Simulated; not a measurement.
# Transmission past a defect: Cr wire of staggered 3-rings, divacancy of Cr and Cr, part 2 of 4

Aim: how much does this defect scatter, and at which energies?

DFT PBE, plane waves, PAW; relaxation of a wire's period (the session's first sound run).

So far. Step 2 (Relaxing the period): The cell's length comes to 3.723 Å with no moment.

**3. The perfect wire**

This step: DFT PBE, plane waves, PAW; channels and complex bands of a perfect wire.

At the relaxed period the Bloch states of the perfect wire are found at each energy: those that move forward count the open channels, and those that decay describe how a disturbance dies away inside the wire itself. An energy step of 0.05 eV is too coarse for the program's thermal average, and saves time.

The input, input.yaml:

```yaml
crystal:
  lattice:
    - [9.593, 0.0, 0.0]
    - [0.0, 9.219, 0.0]
    - [0.0, 0.0, 3.723240316]
  atoms:
    - { symbol: Cr, position: [0.428961979, 0.627903348, 0.0] }
    - { symbol: Cr, position: [0.428961979, 0.372075928, 0.0] }
    - { symbol: Cr, position: [0.642356304, 0.499989638, 0.0] }
    - { symbol: Cr, position: [0.357643696, 0.499989638, 0.5] }
    - { symbol: Cr, position: [0.571038021, 0.627903348, 0.5] }
    - { symbol: Cr, position: [0.571038021, 0.372075928, 0.5] }
kpoints:
  mp_grid: { grid: [1, 1, 22] }
scf:
  occupations: { method: fermi_dirac, width: 0.05 }
hamiltonian:
  xc: pbe
output:
  transmission:
    e_range: [-1.5, 1.5]
    de: 0.05
    kmesh: [1, 1]
    reduced_basis: true
    leads: [[0, 0]]
basis:
  ecutwfc: "340 eV"
```

Command:

```sh
> dft run input.yaml --threads 8 --pin off --max-ram 16384MiB --backend cpu --events-out ev --progress --plain --runs-dir out
```

Numbers of over 12 decimals in the logs are rounded to 6 here.

Output:

```text
Warning: basis.ecutwfc = 340 eV is below the records' recommended 420 eV, and the density's cutoff is lower with it unless basis.ecutrho_ratio is high enough to keep the records' density cutoff: compare with a run at a higher cutoff
[...]
Crystal: 6 atoms, lattice volume = 329.275 Å³
Basis set: ecut = 340 eV, 4693 PW (Γ)
Bands: 51, of which v1, the nominal top of the filled ones, is band 42 counted from 1 (41 counted from 0)
Symmetry: 8 space group operations
[...]
k-points: 12 of 22
[...]
SCF iter   1: F=—  HF=-20254.863099 eV  |F-HF|=—  |Δ(HF+E_count)|=         —  Δρ=1.08e-2  dr2=2.89e-1  ethr=1.77e-3  ⟨swp⟩=8.8  Hψ=2578  notcnv=0
[...]
SCF iter   9: F=-20254.796746 eV  HF=-20254.796747 eV  |F-HF|=3.54e-9  |Δ(HF+E_count)|=   1.60e-8  Δρ=2.58e-6  dr2=2.16e-8  ethr=1.19e-10  ⟨swp⟩=6.4  Hψ=1813  notcnv=0
SCF 1 converged in 9 iterations: F = -20254.796746 eV  dr2 = 2.16e-8
[...]
transmission: 5 of 30 steps passed
transmission: 10 of 30 steps passed
[...]
transmission: 30 of 30 steps passed
SCF converged after 9 iterations
Free energy (F): -20254.796746 eV
[...]
Internal energy: -20254.745646 eV  (E = F + TS)
E sigma→0 (E₀):  -20254.771196 eV
Entropy (-TS):   -0.051100 eV (-8.517 meV/atom)
Fermi energy:    1.016987 eV
[...]
--- Band table (eV; the first three rows and the last of 12) ---
  k-point 0: bands = [... 38 lower, 0.4835, 0.5050, 0.8942, 0.9865, 1.2282, 1.5409, 1.6726, 1.7109, ... 5 higher]
  k-point 1: bands = [... 38 lower, 0.4494, 0.4753, 0.9884, 1.0728, 1.1695, 1.5493, 1.6844, 1.7217, ... 5 higher]
  k-point 2: bands = [... 38 lower, 0.4470, 0.4716, 1.0195, 1.1600, 1.2335, 1.5733, 1.7203, 1.7548, ... 5 higher]
  k-point 11: bands = [... 38 lower, 0.3547, 0.3547, 0.3610, 0.3610, 1.3010, 1.3010, 2.4147, 2.4147, ... 5 higher]
--- Transmission ---
  basis      : 627 plane waves across, 5 finite elements along
  points     : 1, standing for a mesh of 1 x 1
  energies   : 61 from -1.500000 to 1.500000 eV about the Fermi level, 0.050000 eV apart; the leads are filled to 0.000000 eV, and channels, transmission and decay are at 0.000000 eV
  crystal 0  : Cr6, at the sites [0, 0], period 3.7232 Å: whole cells are its period
    offset         : up to 0.0000 Å between an atom of the period and one for which it stands
    channels       : 6.000000e0 a spin
    conductance    : none, the energies end too early or step too widely for 300 K: set another output.transmission.e_range or a lower de, or, where they end at an eighth of basis.ecutwfc, a higher one
```

It took 36 s on 8 threads of Arm Neoverse V2, shared host; peak memory 2.2 GiB.

This step gave:

```
energy at zero smearing                                  : -20254.7712 eV
channels at the energy nearest the Fermi level, one spin : 6
band gap                                                 : 0 eV
```

Open channels of the lead, one spin against energy, zero at the Fermi level:

energy (eV), open channels of the lead, one spin and a bar:
```
    -1.50        5.0 ############
    -1.40        5.0 ############
    -1.35        7.0 ##################
    -1.25        7.0 ##################
    -1.20        7.0 ##################
    -1.10        9.0 ########################
    -1.00        5.0 ############
    -0.95        6.0 ###############
    -0.85        6.0 ###############
    -0.75        6.0 ###############
    -0.70        6.0 ###############
    -0.60       10.0 ###########################
    -0.55       11.0 ##############################
    -0.45        4.0 #########
    -0.35        4.0 #########
    -0.30        4.0 #########
    -0.20        4.0 #########
    -0.10        5.0 ############
    -0.05        5.0 ############
     0.00        6.0 ###############
     0.05        6.0 ###############
     0.10        6.0 ###############
     0.20        6.0 ###############
     0.30        1.0 
     0.35        1.0 
     0.45        1.0 
     0.55        2.0 ###
     0.60        2.0 ###
     0.70        8.0 #####################
     0.75        8.0 #####################
     0.85        6.0 ###############
     0.95        6.0 ###############
     1.00        4.0 #########
     1.10        4.0 #########
     1.20        4.0 #########
     1.25        4.0 #########
     1.35        4.0 #########
     1.40        4.0 #########
     1.50        7.0 ##################
```

The slowest values at each energy, most degenerate partners merged, listed up to 1.5 1/Å. Table of Im kz of the slowest decaying states by energy, zero at the Fermi level:

```csv
energy (eV),decay 1 (Å⁻¹),decay 2 (Å⁻¹),decay 3 (Å⁻¹),decay 4 (Å⁻¹)
-1.50,0.154,0.173,0.176,0.547
-1.35,0.123,0.489,0.490,0.497
-1.20,0.0469,0.370,0.423,0.431
-1.05,0.208,0.339,0.348,0.840
-0.90,0.197,0.205,0.250,0.257
-0.75,0.151,0.158,0.249,0.249
-0.60,0.173,0.205,0.737,0.744
-0.45,0.0600,0.0616,0.141,0.151
-0.30,0.0725,0.0840,0.187,0.227
-0.15,0.0340,0.0713,0.215,0.266
0.00,0.233,0.291,0.291,0.549
0.15,0.244,0.308,0.308,0.477
0.30,0.0223,0.0490,0.0893,0.250
0.45,0.0662,0.0705,0.135,0.219
0.60,0.0501,0.0560,0.158,0.159
0.75,0.168,0.244,0.321,0.322
0.90,0.108,0.168,0.235,0.307
1.05,0.0516,0.0551,0.154,0.158
1.20,0.0801,0.0843,0.135,0.161
1.35,0.0655,0.0736,0.0916,0.142
1.50,0.0773,0.129,0.164,0.177
```

At the computed energy nearest the Fermi level there are 6 channels a spin.

[end of part 2 of 4]

[Logs are printed without paths, hosts, clocks, repeated set-up lines and the standing remarks that a program may print on its own settings, such as how far it seeks lower states.]

[Hosts, paths, dates, database ids (printed as entryN), source tags and the programs' standing remarks are cut or masked in the printed files.]
